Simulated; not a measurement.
# Decay of the filled states of Al(211) into the vacuum and the change of tunnelling current with height

A tunnelling microscope holds its height by holding its current, so the fall of current with distance decides how an error in current becomes an error in height. Here the sample is the stepped aluminium surface Al(211) at a bias of −0.4 V, where electrons leave its filled states for the tip. We want the decay constant of these states and the factor in current for a withdrawal of one ångström.

## From one state to the current

Take the potential outside the metal as flat, at the vacuum level. A state of energy E, counted from the Fermi level, and parallel wavevector k then has an amplitude that falls as

exp(−√(κ² + k²) z), with ħ²κ²/2m₀ = φ − E.

In the Tersoff–Hamann approximation the tip is a small s-like probe, and the current follows the density, at the tip's centre, of the states in the bias window. Density is amplitude squared, which gives exp(−2κz) at k = 0.

**Energy.** States higher in the window reach farther. Since dκ/dE = −1/(2κ · ħ²/2m₀), their weight grows near the Fermi level as exp(E/E₀), with

E₀ = (ħ²/2m₀) κ_F / z.

For a flat density of states between eV and 0 (e > 0, V < 0), the mean energy seen is

⟨E⟩ = eV − E₀ + eV / (exp(eV/E₀) − 1).

For a narrow window this tends to eV/2, the middle, as it must.

**Parallel momentum.** Let all k carry equal weight at z = 0. With q = √(κ² + k²), the sum becomes an integral of q exp(−2qz) from κ upwards. Its leading term for 2κz ≫ 1 is

κ/(4πz) · exp(−2κz).

The factor 1/z adds 1/z to the logarithmic slope of the density, and half of that to the decay constant:

κ_app = κ + 1/(2z).

## Numbers for Al(211)

| quantity | symbol | value | unit | origin |
| --- | --- | --- | --- | --- |
| work function of the upper face | φ | 4.079 | eV | computed [1] |
| sample bias: states between the Fermi level and eV count | V | −0.4 | V | chosen condition |
| middle of the range of heights, 3 to 5 Å over the top atoms, in which the decay is read | z | 4 | Å | chosen condition |
| computed decay constant: half the slope of ln(density) between 3 and 5 Å | κ_ref | 1.128 | 1/Å | computed [1] |

[1] Computed: unnamed code, plane-wave DFT, PBE, built-in PAW; Tersoff-Hamann images.

Constants: ħ^2/2m_0 = 3.81 eV Å².

At the Fermi level,

κ_F = √(φ / (ħ²/2m₀)) = √(4.079 eV / 3.81 eV Å²) = 1.035 Å⁻¹.

The energy scale of the weighting is

E₀ = 3.81 eV Å² × 1.035 Å⁻¹ / 4 Å = 0.9858 eV.

The exponential in the mean energy is exp(−0.4/0.9858) = exp(−0.4058) = 0.6665, so

⟨E⟩ = −0.4 − 0.9858 + (−0.4)/(0.6665 − 1) = −0.187 eV.

This is close to the middle of the window, because the window is narrower than E₀. At this energy and k = 0,

κ = √((4.079 + 0.187) / 3.81) = 1.058 Å⁻¹.

With the sum over parallel momenta,

κ_app = 1.058 + 1/(2 × 4) = 1.183 Å⁻¹.

The current therefore falls, for one ångström, by the factor

f = exp(2 × 1.183 × 1) = 10.7,

and one decade of current takes

d₁₀ = ln(10) / (2 × 1.183) = 0.973 Å.

An error of 0.1 eV in φ would shift κ by about 0.01 Å⁻¹ and f by two or three per cent.

## The density from the fuller calculation

The reference is a density-functional calculation (PBE) of the same surface, not a measurement. It also supplies φ, so the comparison tests the simple decay law and not the work function.

Computed planar mean of the density of the window (computed: unnamed code, plane-wave DFT, PBE, built-in PAW; Tersoff-Hamann images):

| height over the top atom (Å) | density (e/Å³) |
| --- | --- |
| 3.000 | 8.650×10⁻⁵ |
| 3.500 | 2.860×10⁻⁵ |
| 4.000 | 9.289×10⁻⁶ |
| 4.500 | 2.982×10⁻⁶ |
| 5.000 | 9.511×10⁻⁷ |

Half the slope of ln(density) between 3 and 5 Å gives κ_ref = 1.128 Å⁻¹. Read as a simple barrier, this slope would mean

φ_app = 3.81 × 1.128² = 4.85 eV,

which is 0.77 eV above the work function. A barrier height taken from the slope of the current is thus not φ itself.

The table also shows how the slope changes. The density falls by a factor of about 3.0 over the first half ångström and by about 3.1 over the last. The decay steepens outwards.

| quantity | model | reference value | unit | model less reference |
| --- | --- | --- | --- | --- |
| decay constant, zero parallel momentum | 1.058 | 1.128 (a) | 1/Å | −0.070 (−6.2 %) |
| decay constant with the sum over parallel momenta | 1.183 | 1.128 (a) | 1/Å | +0.055 (+4.9 %) |
| fall of the current for one ångström | 10.7 | 9.54 (a) | – | +1.16 (+12.2 %) |

(a) Full calculation, as in [1].

## What the miss says

The computed decay constant lies between the two estimates, only a little nearer to the summed one. States at k = 0 alone cannot explain it: even if all of them sat at the bottom of the window, κ would rise by less than 0.03 Å⁻¹. Parallel momentum must contribute.

The summed estimate is too high, and the steepening shows that the flat potential is at fault at least in part. In a flat potential the planar mean is a sum of falling exponentials with positive weights. The slowest of them gains with height, so the decay could only become gentler. No choice of weights or of the origin of z reverses this.

The exchange-correlation potential has the right sign. A few ångströms out it still holds the potential below the vacuum level, and it fades with height. A lowering by roughly 0.4 eV, averaged over the range, would remove the excess; that this is its actual size is a conjecture. The run warned of a rough exchange-correlation potential in thin density, which may affect the trend as well.

Two smaller points concern the sum. Its next term would raise κ_app by about 0.01 Å⁻¹, away from the reference. The origin of z should be the plane where all momenta weigh alike, which is uncertain by about an ångström; this moves κ_app by 0.02 to 0.04 Å⁻¹. To remove the miss alone, the plane would have to lie some 3 Å below the top atoms.

For this surface, then, one ångström changes the current by about a factor of ten: 10.7 from the simple law, 9.54 from the computed density. The factor belongs to the planar mean; above a step edge or a terrace it can differ.

## Where the formula holds

- **Height.** The law needs 2κz ≫ 1 and a tip that does not disturb the surface. A tip centre at 3 to 5 Å is already close to contact, where the current levels off as a chemical bond forms. Far out, 1/(2z) and ⟨E⟩ vanish and the decay constant tends to κ_F.
- **Barrier shape.** A real gap has an image potential, whose long tail PBE lacks, and this makes the decay gentler. The tip's own work function also enters the mean barrier.
- **Bias.** The field across the gap, absent here, lowers the mean barrier by about 0.2 eV at this bias, which takes some five per cent off f. Once e|V| reaches the work function of the receiving electrode, field emission takes over.
- **Temperature.** Thermal smearing matters little while k_BT ≪ E₀, which holds well beyond room temperature. In the opposite limit electrons pass over the barrier, as in thermionic emission.

Wall times in the study that this comes from, which may hold more runs than are used here (PBE, Al, 11 atoms, cutoff 420 eV), all on 2 threads of AMD EPYC 9R45 (Zen 5), shared host:

| run | k-mesh | wall time |
| --- | --- | --- |
| relaxation of atoms | 10×4×1 | 15 s |
| SCF and DOS | 20×10×1 | 35 s |
